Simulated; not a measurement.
# Twisted 2H-WTe2 bilayer, 38.21° (42 atoms): taking the cell apart

Aim: the interaction energy between the two parts of twisted 2H-WTe2 bilayer, 38.21° (42 atoms) and its distance dependence.

Method: Kohn-Sham DFT, PBE+D4, PAW (set soft_2, large core), plane waves.

## Step 1: Set-up

The cell holds 42 atoms: 14 W and 28 Te. Its edges and angles: a = 9.313 Å, b = 9.313 Å, c = 24.910 Å, α = 90.0°, β = 90.0°, γ = 120.0°. It derives from Te2W (2H-WTe2). 2H-WTe2 (a = 3.52 Å) under 2H-WTe2 (a = 3.52 Å), bilayer, commensurate cell of 7 unit cells a layer, twist 38.21 deg; facing planes 3.67 Å apart; 14 Å of vacuum; layers as built, displaced by a Gaussian of 0.01 Å. Regions: layer 1, 21 atoms (7 W and 14 Te); layer 2, 21 atoms (7 W and 14 Te). Vacuum lies along c.

Limits known from the start: The levels lack spin–orbit coupling, which is large for the heavy elements here.

## Step 2: Single point at the start

A single point comes first, to see the forces before anything moves.

File input.yaml:

```yaml
crystal:
  lattice:
    - [9.313, 0.0, 0.0]
    - [-4.6565, 8.06529, 0.0]
    - [0.0, 0.0, 24.91]
  atoms:
    - { symbol: W, position: [0.19005, 0.23616, 0.35358] }
    - { symbol: Te, position: [0.23776, 0.04771, 0.42671] }
    - { symbol: Te, position: [0.23744, 0.0456, 0.28133] }
    - { symbol: W, position: [0.33391, 0.66781, 0.35335] }
    - { symbol: Te, position: [0.38302, 0.47679, 0.42671] }
    - { symbol: Te, position: [0.38102, 0.47673, 0.28054] }
    - { symbol: W, position: [0.47645, 0.09599, 0.35353] }
    - { symbol: Te, position: [0.52452, 0.90485, 0.42665] }
    - { symbol: Te, position: [0.52299, 0.90526, 0.28032] }
    - { symbol: W, position: [0.6176, 0.52194, 0.35383] }
    - { symbol: Te, position: [0.66339, 0.33077, 0.4266] }
    - { symbol: Te, position: [0.66639, 0.33354, 0.28119] }
    - { symbol: W, position: [0.76167, 0.9528, 0.35364] }
    - { symbol: Te, position: [0.81011, 0.76448, 0.42627] }
    - { symbol: Te, position: [0.8107, 0.76289, 0.28116] }
    - { symbol: W, position: [0.90382, 0.37901, 0.35438] }
    - { symbol: Te, position: [0.95343, 0.19169, 0.42599] }
    - { symbol: Te, position: [0.9527, 0.19208, 0.28159] }
    - { symbol: W, position: [0.04473, 0.80734, 0.35347] }
    - { symbol: Te, position: [0.0935, 0.61812, 0.42626] }
    - { symbol: Te, position: [0.09523, 0.61984, 0.28156] }
    - { symbol: W, position: [0.619, 0.09259, 0.64611] }
    - { symbol: Te, position: [0.66767, 0.33516, 0.71938] }
    - { symbol: Te, position: [0.66686, 0.33403, 0.57414] }
    - { symbol: W, position: [0.47459, 0.38148, 0.64731] }
    - { symbol: Te, position: [0.52363, 0.61952, 0.71819] }
    - { symbol: Te, position: [0.52799, 0.62159, 0.5736] }
    - { symbol: W, position: [0.18939, 0.95174, 0.64585] }
    - { symbol: Te, position: [0.23774, 0.18947, 0.71897] }
    - { symbol: Te, position: [0.24123, 0.19061, 0.57269] }
    - { symbol: W, position: [0.33376, 0.66374, 0.64618] }
    - { symbol: Te, position: [0.38064, 0.90533, 0.7189] }
    - { symbol: Te, position: [0.38161, 0.90631, 0.57442] }
    - { symbol: W, position: [0.04886, 0.23686, 0.64674] }
    - { symbol: Te, position: [0.09426, 0.47405, 0.71894] }
    - { symbol: Te, position: [0.09589, 0.47688, 0.57311] }
    - { symbol: W, position: [0.76037, 0.80689, 0.64598] }
    - { symbol: Te, position: [0.80945, 0.04953, 0.71912] }
    - { symbol: Te, position: [0.80886, 0.04705, 0.5735] }
    - { symbol: W, position: [0.90513, 0.52549, 0.64662] }
    - { symbol: Te, position: [0.95205, 0.76232, 0.71899] }
    - { symbol: Te, position: [0.95246, 0.76283, 0.57338] }
kpoints:
  mp_grid: { grid: [3, 3, 1] }
hamiltonian:
  xc: pbe
  dispersion: d4
  pseudopotentials: { kind: paw, core: large }
scf:
  occupations: { method: fermi_dirac, width: 0.05 }
output:
  forces: true
```

Run with:

```bash
$ dft run input.yaml --threads 8 --pin off --max-ram 31232MiB --backend cpu --events-out ev --progress --plain --runs-dir out
```

Numbers of over 12 decimals in the logs are rounded to 6 here.

Log:

```text
Engine: dft, aarch64-unknown-linux-gnu
Pseudopotentials: kind: paw
Pseudopotential: W, paw, valence charge 14, recommended cutoff 420 eV (normal), W.paw
Pseudopotential: Te, paw, valence charge 6, recommended cutoff 420 eV (normal), Te.paw#standard-large-core
[... 5 lines on functional and potentials left out ...]
Crystal: 42 atoms, lattice volume = 1871.041 Å³
Basis set: ecut = 420 eV, 36599 PW (Γ), exchange–correlation on 128×128×360 points (8 copies of the dense FFT grid, shifted against one another)
Bands: 224, of which v1, the nominal top of the filled ones, is band 182 counted from 1 (181 counted from 0)
Symmetry: 1 space group operations
Space group: P1 (ITA 1), of the structure as read, at distance tolerance 1.2e-4 Å
k-points: 5 of 9 (time reversal used)
[... 5 lines on functional and potentials left out ...]
Initial density: superposition of atomic densities (neutral atoms: chi_scale 0, normalization atom)
Initial wavefunctions: pseudopotential atomic-orbital guess
Functional: x = pbe(κ = 0.804, μ = 0.219515), c = pbe(β = 0.066725)
SCF iter   1: F=—  HF=-283876.577740 eV  |F-HF|=—  |Δ(HF+E_count)|=         —  Δρ=2.18e-2  dr2=2.98e1  ethr=3.10e-3  ⟨swp⟩=8.0  Hψ=4864  notcnv=0  defer=3
preconditioner: auto → Resta (q_TF=auto, 2.077 Å⁻¹)  ε∞=5.0  [insulator: Δε(μ)=0.908 eV  Ē_g=6.795 eV  σ=0.050 eV  W_gap=1.00  n_scr=286 (ndim 8)  ℏωp=13.6 eV  f_vac=0.399  D(μ)=0.00/eV (n_scr^D=0)  ε∞_Penn≈5.0  vacuum switching on, ρ_ref=3.3e-3 e/Å³]
SCF iter   2: F=—  HF=-283872.342500 eV  |F-HF|=—  |Δ(HF+E_count)|=    4.24e0  Δρ=1.40e-2  dr2=4.29e0  ethr=3.10e-3  ⟨swp⟩=3.0  Hψ=1874  notcnv=0  defer=99
SCF iter   3: F=—  HF=-283871.463727 eV  |F-HF|=—  |Δ(HF+E_count)|=   8.79e-1  Δρ=6.34e-3  dr2=2.25e0  ethr=1.18e-3  ⟨swp⟩=5.0  Hψ=1955  notcnv=0  defer=95
SCF iter   4: F=—  HF=-283871.185922 eV  |F-HF|=—  |Δ(HF+E_count)|=   2.78e-1  Δρ=1.91e-3  dr2=1.59e-1  ethr=6.19e-4  ⟨swp⟩=3.6  Hψ=1893  notcnv=0  defer=33
automatic band count: iteration 4 solves 214 bands in place of 224: the levels show a gap, and the empty bands left out lie too high to hold charge; the band table lists the bands solved (type scf.n_extra_bands for more)
SCF iter   5: F=—  HF=-283871.208048 eV  |F-HF|=—  |Δ(HF+E_count)|=   2.21e-2  Δρ=2.20e-3  dr2=3.29e-1  ethr=4.37e-5  ⟨swp⟩=3.8  Hψ=1939  notcnv=0  defer=33
SCF iter   6: F=—  HF=-283871.184946 eV  |F-HF|=—  |Δ(HF+E_count)|=   2.31e-2  Δρ=3.07e-4  dr2=5.98e-3  ethr=4.37e-5  ⟨swp⟩=2.8  Hψ=1631  notcnv=0  defer=29
SCF iter   7: F=—  HF=-283871.185042 eV  |F-HF|=—  |Δ(HF+E_count)|=   9.60e-5  Δρ=3.13e-4  dr2=6.01e-3  ethr=1.64e-6  ⟨swp⟩=2.8  Hψ=2231  notcnv=0  defer=29
SCF iter   8: F=—  HF=-283871.184743 eV  |F-HF|=—  |Δ(HF+E_count)|=   2.99e-4  Δρ=2.37e-4  dr2=3.42e-3  ethr=1.64e-6  ⟨swp⟩=2.0  Hψ=1464  notcnv=0  defer=29
SCF iter   9: F=—  HF=-283871.184346 eV  |F-HF|=—  |Δ(HF+E_count)|=   3.97e-4  Δρ=5.48e-5  dr2=1.88e-4  ethr=9.39e-7  ⟨swp⟩=2.2  Hψ=1304  notcnv=0  defer=29
SCF iter  10: F=—  HF=-283871.184332 eV  |F-HF|=—  |Δ(HF+E_count)|=   1.37e-5  Δρ=2.16e-5  dr2=2.04e-5  ethr=5.16e-8  ⟨swp⟩=2.2  Hψ=1639  notcnv=0  defer=29
SCF iter  11: F=—  HF=-283871.184967 eV  |F-HF|=—  |Δ(HF+E_count)|=   6.35e-4  Δρ=1.34e-5  dr2=9.39e-6  ethr=5.60e-9  ⟨swp⟩=2.0  Hψ=1670  notcnv=0  defer=29
SCF iter  12: F=—  HF=-283871.184969 eV  |F-HF|=—  |Δ(HF+E_count)|=   1.99e-6  Δρ=1.62e-5  dr2=1.86e-5  ethr=2.58e-9  ⟨swp⟩=2.0  Hψ=1565  notcnv=0  defer=29
SCF iter  13: F=—  HF=-283871.184967 eV  |F-HF|=—  |Δ(HF+E_count)|=   1.56e-6  Δρ=4.51e-6  dr2=1.42e-6  ethr=2.58e-9  ⟨swp⟩=2.0  Hψ=1363  notcnv=0  defer=29
SCF iter  14: F=—  HF=-283871.184967 eV  |F-HF|=—  |Δ(HF+E_count)|=   1.56e-7  Δρ=1.70e-6  dr2=1.05e-7  ethr=3.90e-10  ⟨swp⟩=2.0  Hψ=1474  notcnv=0  defer=29
SCF iter  15: F=—  HF=-283871.184967 eV  |F-HF|=—  |Δ(HF+E_count)|=   3.93e-8  Δρ=1.60e-6  dr2=1.72e-7  ethr=2.75e-11  ⟨swp⟩=5.0  Hψ=3950  notcnv=0
SCF iter  16: F=-283871.184967 eV  HF=-283871.184967 eV  |F-HF|=3.28e-8  |Δ(HF+E_count)|=   7.10e-9  Δρ=7.85e-7  dr2=3.90e-8  ethr=2.75e-11  ⟨swp⟩=3.0  Hψ=3525  notcnv=0
SCF 1 converged in 16 iterations: F = -283871.184967 eV  dr2 = 3.90e-8
  greatest PAW one-centre occupation: 0.999 electrons in one spin orbital (limit 2), on the W atom at site 3 (counted from 0), in its partial waves of l = 0
SCF converged after 16 iterations
Free energy (F): -283871.184967 eV
Harris-Foulkes:  -283871.184967 eV  (|F-HF|=3.28e-8)
Internal energy: -283871.184952 eV  (E = F + TS)
E sigma→0 (E₀):  -283871.184959 eV
Entropy (-TS):   -0.000015 eV (-0.000 meV/atom)
Fermi energy:    4.334446 eV
--- Per-component energies (eV) ---
  E_band       = -5060.470079
  E_kinetic    = 8193.201221
  E_local      = -165835.696302  (includes V_loc(G=0)·N_el)
  E_nonlocal   = 1116.122769
  E_hartree    = 79456.422476
  E_xc         = -13629.159090
  E_vxc        = -5635.957135  (∫ρ·V_xc dr)
  E_paw        = -244151.461338  (= ΣΔE_a)
  E_vpaw       = -1811.002354  (= ΣTr[D̂ρ^β])
  E_aug_tail   = -0.000732  (compensation charges beyond the density's cutoff)
  E_ewald      = 51000.175343
  E_disp       = -20.789299  (pairwise vdW)
  E_smearing   = -0.000015  (= −TS)
  E_closure    = 0.000000  (closes the sum)
  Σ components = -283871.184967   (vs F -283871.184967, Δ=0.00e0)
--- Forces (eV/Å), atoms counted from 1 ---
  atom   1  W      0.04552884     0.35822610     0.06265155
  atom   2  Te     0.03942139    -0.23157806     0.00815182
  atom   3  Te    -0.04908840     0.04839350    -0.22456849
  atom   4  W      0.08156825    -0.09877401     0.27994889
  atom   5  Te    -0.27399900    -0.13464130    -0.03168390
  atom   6  Te    -0.00108320    -0.09528415     0.05201156
  atom   7  W      0.01701734    -0.29670630     0.11392796
  atom   8  Te    -0.03762550     0.03389927     0.02201899
  atom   9  Te     0.10033209     0.03678396     0.02331392
  atom  10  W      0.10001611     0.32894801    -0.05543902
  atom  11  Te     0.13253500     0.15381748     0.00998885
  atom  12  Te     0.07570560     0.00156227    -0.17681704
  atom  13  W     -0.09990499     0.04493474    -0.09260791
  atom  14  Te    -0.09986762    -0.23187879     0.19521670
[...]
atom  41  Te    -0.00272635     0.03174067     0.16756032
  atom  42  Te     0.09412942    -0.08345266    -0.22171776
  max |Σ_I F_I| component: 2.02e-6 eV/Å
```

The job ended after 69 s (8 threads of Arm Neoverse V1, shared host; peak memory 8 GiB; 9 min of CPU time).

In the SCF lines HF is the Harris–Foulkes energy and dr2 the Hartree energy of the density residual, in eV; the loop may stop once dr2 is under the threshold and the program's other checks hold. Hψ counts applications of the Hamiltonian.

The program notes that potentials were chosen by core size.

The r.m.s. force at the start is 0.20 eV/Å.

## Step 3: Relaxation

With the cell held, the atoms are moved downhill towards a nearby minimum.

File input.yaml:

```yaml
crystal:
  lattice:
    - [9.313, 0.0, 0.0]
    - [-4.6565, 8.06529, 0.0]
    - [0.0, 0.0, 24.91]
  atoms:
    [... the 42 atom lines of step 2 ...]
kpoints:
  mp_grid: { grid: [3, 3, 1] }
hamiltonian:
  xc: pbe
  dispersion: d4
  pseudopotentials: { kind: paw, core: large }
scf:
  occupations: { method: fermi_dirac, width: 0.05 }
output:
  forces: true
relax:
  f_tol: 0.05
  max_steps: 120
```

Log:

```text
[...]
Crystal: 42 atoms, lattice volume = 1871.041 Å³
Basis set: ecut = 420 eV, 36599 PW (Γ), exchange–correlation on 128×128×360 points (8 copies of the dense FFT grid, shifted against one another)
Bands: 224, of which v1, the nominal top of the filled ones, is band 182 counted from 1 (181 counted from 0)
Symmetry: 1 space group operations
[...]
k-points: 5 of 9 (time reversal used)
[...]
SCF iter   1: F=—  HF=-283876.577739 eV  |F-HF|=—  |Δ(HF+E_count)|=         —  Δρ=2.18e-2  dr2=2.98e1  ethr=3.10e-3  ⟨swp⟩=8.0  Hψ=4864  notcnv=0  defer=3
[...]
SCF iter   9: F=—  HF=-283871.184990 eV  |F-HF|=—  |Δ(HF+E_count)|=   4.14e-4  Δρ=7.85e-5  dr2=4.59e-4  ethr=1.14e-6  ⟨swp⟩=2.0  Hψ=1145  notcnv=0  defer=79
SCF iter  10: F=-283871.184962 eV  HF=-283871.184964 eV  |F-HF|=2.13e-6  |Δ(HF+E_count)|=   2.54e-5  Δρ=1.78e-5  dr2=1.24e-5  ethr=1.72e-8  ⟨swp⟩=4.0  Hψ=4268  notcnv=0
SCF 1 converged in 10 iterations: F = -283871.184962 eV  dr2 = 1.24e-5
[...]
relax step   1: F+E_penalty+E_count = -283871.18496236 eV  Δ(F+E_penalty+E_count) = +0.000e0 eV  max|allowed force component| = 6.194e-1 eV/Å  Δτ_max = 0.0000 Å  (10 SCF iters, dr2 threshold 6.25e-5 eV, accepted)
[...]
relax step   2: F+E_penalty+E_count = -283870.45894246 eV  Δ(F+E_penalty+E_count) = +7.260e-1 eV  max|allowed force component| = 1.420e0 eV/Å  Δτ_max = 0.1850 Å  (9 SCF iters, dr2 threshold 2.40e-5 eV, rejected (line search))
[...]
relax step   3: F+E_penalty+E_count = -283871.31464298 eV  Δ(F+E_penalty+E_count) = -1.297e-1 eV  max|allowed force component| = 2.519e-2 eV/Å  Δτ_max = 0.0436 Å  (12 SCF iters, accepted)
dispersion: the relaxed geometry stands within reach of a switch of an atom's C6, across which e_disp changes (each atom's share, over what another start of this relaxation can change, counted as every distance, on this fixed cell: site 0 (W), [...]
SCF converged after 12 iterations
Free energy (F): -283871.314643 eV
[...]
Internal energy: -283871.314629 eV  (E = F + TS)
E sigma→0 (E₀):  -283871.314636 eV
Entropy (-TS):   -0.000014 eV (-0.000 meV/atom)
Fermi energy:    4.348711 eV
[...]
Σ components = -283871.314643   (vs F -283871.314643, Δ=0.00e0)
--- Forces (eV/Å), atoms counted from 1 ---
  atom   1  W      0.01090171    -0.00107705     0.00263174
  atom   2  Te     0.00103801     0.00492279     0.01279983
  atom   3  Te    -0.00121976     0.00197669    -0.00954196
  atom   4  W      0.00424790    -0.00108979     0.00321990
[...]
atom  42  Te    -0.00901823     0.00088105    -0.02009938
  max |Σ_I F_I| component: 8.38e-5 eV/Å
--- Relaxed structure (3 steps of the walk, 2 accepted, 0 SCFs on fresh bases) ---
  F+E_penalty+E_count = -283871.31464298 eV   max|allowed force component| = 2.519e-2 eV/Å
  atoms:
    - { symbol: W, position: [0.189992, 0.236818, 0.354215] }
    - { symbol: Te, position: [0.237244, 0.045749, 0.427417] }
    - { symbol: Te, position: [0.237514, 0.046747, 0.281154] }
    - { symbol: W, position: [0.333083, 0.666698, 0.354602] }
[...]
- { symbol: Te, position: [0.954427, 0.762360, 0.572625] }
```

Wall time 2.5 min (8 threads); peak memory 8 GiB; 20 min of CPU time.

Notices of the run: relaxed geometry near dispersion switch.

The relaxation converged after 3 steps, 0.130 eV below its start, with a largest force component of 0.025 eV/Å.

(Part 1 of 3 ends here.)

[Logs are printed without paths, hosts, clocks, repeated set-up lines and the standing remarks that a program may print on its own settings, such as how far it seeks lower states.]

[Hosts, paths, dates, database ids (printed as entryN), source tags and the programs' standing remarks are cut or masked in the printed files.]
